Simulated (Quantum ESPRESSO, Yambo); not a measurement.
# P (buckled honeycomb monolayer): G0W0 on several meshes in Yambo, part 2 of 2

Aim: the GW shift of P (buckled honeycomb monolayer) against the k mesh.

Quantum ESPRESSO 7.5 and Yambo 5.3.0; PBE and many-body steps on it, plane waves. Known limits of the many-body steps: not at the basis limit.

So far. Step 4 (12×12×1): The gap on the mesh goes from 1.93 eV to 3.31 eV, a correction of +1.38 eV. Step 5 (Empty states on the mesh, 6×6×1 mesh, 85 bands): On this mesh the gap is 1.930 eV.

### Step 6. Conversion and set-up

This step: Yambo 5.3.0; conversion and set-up on PBE, plane waves, norm-conserving pseudopotentials.

The run is started by

```sh
$ (cd o/x.save; p2y > p2y.log; mv SAVE ../..); yambo > setup.log
```

Output:

```text
 Yambo, version 5.3.0

 [02] CORE Variables Setup
 =========================

  [02.01] Unit cells
  ==================

  Cell kind             :  HCP
  Atoms in the cell     :  P
  number of P  atoms    :  2

  List of atomic masses
  Mass of P     :  30.97400

  List of atomic coordinates    : [cc]
  P1       : -0.58266E-10   3.5822       12.055      order 1
  P2       :   3.10229   1.79111  14.40147  order 2

  Alat factors          :   6.20459   5.37333  26.45617 [a.u.]
  Direct lattice volume :  882.0302 [a.u.]
  Direct lattice vectors:  A[ 1 ]  A[ 2 ]  A[ 3 ]
[...]
BZ  Q-points                                      :   36

 K/Q-points units:
 rlu = crystal or reduced units; cc = cartesian coordinates; iku = interal k-units

 Q [1]          [rlu]:  0.000000  0.000000  0.000000
 Q [2]          [rlu]: -0.21324E-16  0.16667       0.0000
 Q [3]          [rlu]: -0.42648E-16  0.33333       0.0000
 Q [4]          [rlu]:  0.63972E-16 -0.50000       0.0000
 Q [5]          [rlu]:  0.166667  0.166667  0.000000
 Q [6]          [rlu]:  0.166667  0.333333  0.000000
 Q [7]          [rlu]:  0.333333  0.333333  0.000000

  [03.01] X indexes
  =================

   [03.01.01] Sigma indexes
   ========================

 [06] Game Over & Game summary
```

### Step 7. 6×6×1

This step: G0W0 on PBE, plane waves, norm-conserving pseudopotentials.

gw11.in

```
HF_and_locXC
gw0
dyson
ppa
em1d
rim_cut
rim_w
RandQpts= 3000000
RandGvec= 100 RL
CUTGeo= "slab z"
RandGvecW= 9 RL
EXXRLvcs= 36 Ry
VXCRLvcs= 144 Ry
Chimod= "HARTREE"
% BndsRnXp
 1 | 85 |
%
NGsBlkXp= 9.5 Ry
% LongDrXp
 1 | 1 | 0 |
%
% GbndRnge
 1 | 85 |
%
DysSolver= "n"
ExtendOut
PPAPntXp= 27.21138 eV
% QPkrange
 5 | 5 | 4 | 7 |
 3 | 3 | 4 | 7 |
 1 | 1 | 4 | 7 |
%
```

The run is started by

```sh
$ OMP_NUM_THREADS=1 mpirun -n 4 yambo -F gw11.in -J gw11 -C gw11 > gw11.log
```

Output:

```text
 Yambo, version 5.3.0

 [02] CORE Variables Setup
 =========================

  [... cell, symmetries and grids as in the set-up ...]

  [02.05] Energies & Occupations
  ==============================

  [X] === General ===
  [X] Electronic Temperature                        :  0.000000  0.000000 [eV K]
  [X] Bosonic    Temperature                        :  0.000000  0.000000 [eV K]
  [X] Finite Temperature mode                       : no
  [X] El. density                                   :  0.76509E+23 [cm-3]
  [X] Fermi Level                                   : -2.543191 [eV]

  [X] === Gaps and Widths ===
  [X] Conduction Band Min                           :  1.930210 [eV]
  [X] Valence Band Max                              :  0.000000 [eV]
  [X] Filled Bands                                  :   5
  [X] Empty Bands                                   :    6   85
  [X] Direct Gap                                    :  2.196881 [eV]
  [X] Direct Gap localized at k                     :  3
  [X] Indirect Gap                                  :  1.930210 [eV]
  [X] Indirect Gap between kpts                     :   5   3
  [X] Last valence band width                       :  1.723061 [eV]
  [X] 1st conduction band width                     :  1.801183 [eV]

 [03] Transferred momenta grid and indexing
 ==========================================

 IBZ Q-points                                      :   7
 BZ  Q-points                                      :   36

 K/Q-points units:
 rlu = crystal or reduced units; cc = cartesian coordinates; iku = interal k-units

 Q [1]          [rlu]:  0.000000  0.000000  0.000000
 Q [2]          [rlu]: -0.21324E-16  0.16667       0.0000
 Q [3]          [rlu]: -0.42648E-16  0.33333       0.0000
[...]
< -Wc [Q = 1] > 0.357527E-1 0.386686E-4 * < -Wc [Q = 2] > 0.005131 0.004918
   < -Wc [Q = 3] > 0.901061E-3 0.880360E-3 * < -Wc [Q = 4] > 0.299808E-3 0.296045E-3
   < -Wc [Q = 5] > 0.001329 0.001295 * < -Wc [Q = 6] > 0.431935E-3 0.427118E-3
   < -Wc [Q = 7] > 0.202814E-3 0.201561E-3

  Comparison between head Wc = W - v averages: < Wc > [au] RIM-W/RIM

   < -Wc [G = 1,G`=0] > 0.357527E-1 0.386686E-4 * < -Wc [G = 2,G`=0] >-0.002379 0.000000
   < -Wc [G = 3,G`=0] >-0.002379 0.000000 * < -Wc [G = 4,G`=0] > 0.115423E-3  0.00000
   < -Wc [G = 5,G`=0] > 0.115399E-3  0.00000 * < -Wc [G = 6,G`=0] > 0.344878E-4  0.00000
   < -Wc [G = 7,G`=0] > 0.345172E-4  0.00000 * < -Wc [G = 8,G`=0] >-0.193891E-4  0.00000
   < -Wc [G = 9,G`=0] >-0.193924E-4  0.00000

 [10] G0W0 (W PPA)
 =================

 [  GW  ] Bands range     :    1   85
 [GW/PPA] G damping       :  0.100000 [eV]

 QP @ state[ 1 ] K range:  1  1
 QP @ state[ 1 ] b range:   4   7
 QP @ state[ 2 ] K range:  3  3
 QP @ state[ 2 ] b range:   4   7
 QP @ state[ 3 ] K range:   5   5
 QP @ state[ 3 ] b range:   4   7

  Sc/G bands                                       :    1   85
  Sc/G damping                                     :  0.100000 ev
  Sc bands terminator                              : no
  Sx RL components                                 :   3189

  QP @ state[ 1 ] K range                          :  1  1
  QP @ state[ 1 ] b range                          :   4   7
  QP @ state[ 2 ] K range                          :  3  3
  QP @ state[ 2 ] b range                          :   4   7
  QP @ state[ 3 ] K range                          :   5   5
  QP @ state[ 3 ] b range                          :   4   7
  GF energies kind                                 : Perdew, Burke & Ernzerhof(X)+Perdew, Burke & Ernzerhof(C)
  GF WF`s kind                                     : Perdew, Burke & Ernzerhof(X)+Perdew, Burke & Ernzerhof(C)
  Xs energies kind                                 : Perdew, Burke & Ernzerhof(X)+Perdew, Burke & Ernzerhof(C)
  Xs WF`s kind                                     : Perdew, Burke & Ernzerhof(X)+Perdew, Burke & Ernzerhof(C)

 [14] Game Over & Game summary
```

This step gave:

```yaml
g0w0_gap_on_the_points_computed: 3.326 eV
starting_gap_on_the_mesh: 1.930 eV
k_of_the_valence_top: 0, 0, 0
k_of_the_conduction_bottom: 0, 0.3333, 0
least_direct_g0w0_gap_on_the_computed_points: 3.699 eV
z_at_the_valence_top: 0.7422
z_at_the_conduction_bottom: 0.7508
```

Against G0W0 in Yambo (12×12×1 mesh, 85 bands, screening to 129.3 eV, Godby-Needs plasmon pole), the gap moves by +0.021 eV.

### Step 8. The runs together

| run | mesh | bands | screening cutoff (eV) | DFT gap (eV) | gap on the mesh (eV) | direct (eV) |
| --- | --- | --- | --- | --- | --- | --- |
| 12×12×1 | 12×12×1 | 85 | 129.3 | 1.930 | 3.306 | 3.704 |
| 6×6×1 | 6×6×1 | 85 | 129.3 | 1.930 | 3.326 | 3.699 |

### Step 9. What came out

```
12×12×1      : 3.306 eV
6×6×1        : 3.326 eV
known limits : not at the basis limit
```

**Reading.** 6×6×1: +0.021 eV against 12×12×1. Bands and cutoff are finite, so the gap is not at the basis limit. The miss can reach some tenths of an eV and take either sign; the mesh is an error of its own. In the G0W0 runs levels were corrected at 3 k points alone, so a gap called «on the mesh» is the least over those, and an edge elsewhere would be missed.

[Paths, hosts, dates, memory and timing lines, banners, echoed tables and standing remarks are left out of the program output.]

[Logs are printed without paths, hosts, clocks, repeated set-up lines and the standing remarks that a program may print on its own settings, such as how far it seeks lower states.]

[Runs of the session that timed out or met a known fault of the program may be left out.]

[Hosts, paths, dates, database ids (printed as entryN), source tags and the programs' standing remarks are cut or masked in the printed files.]
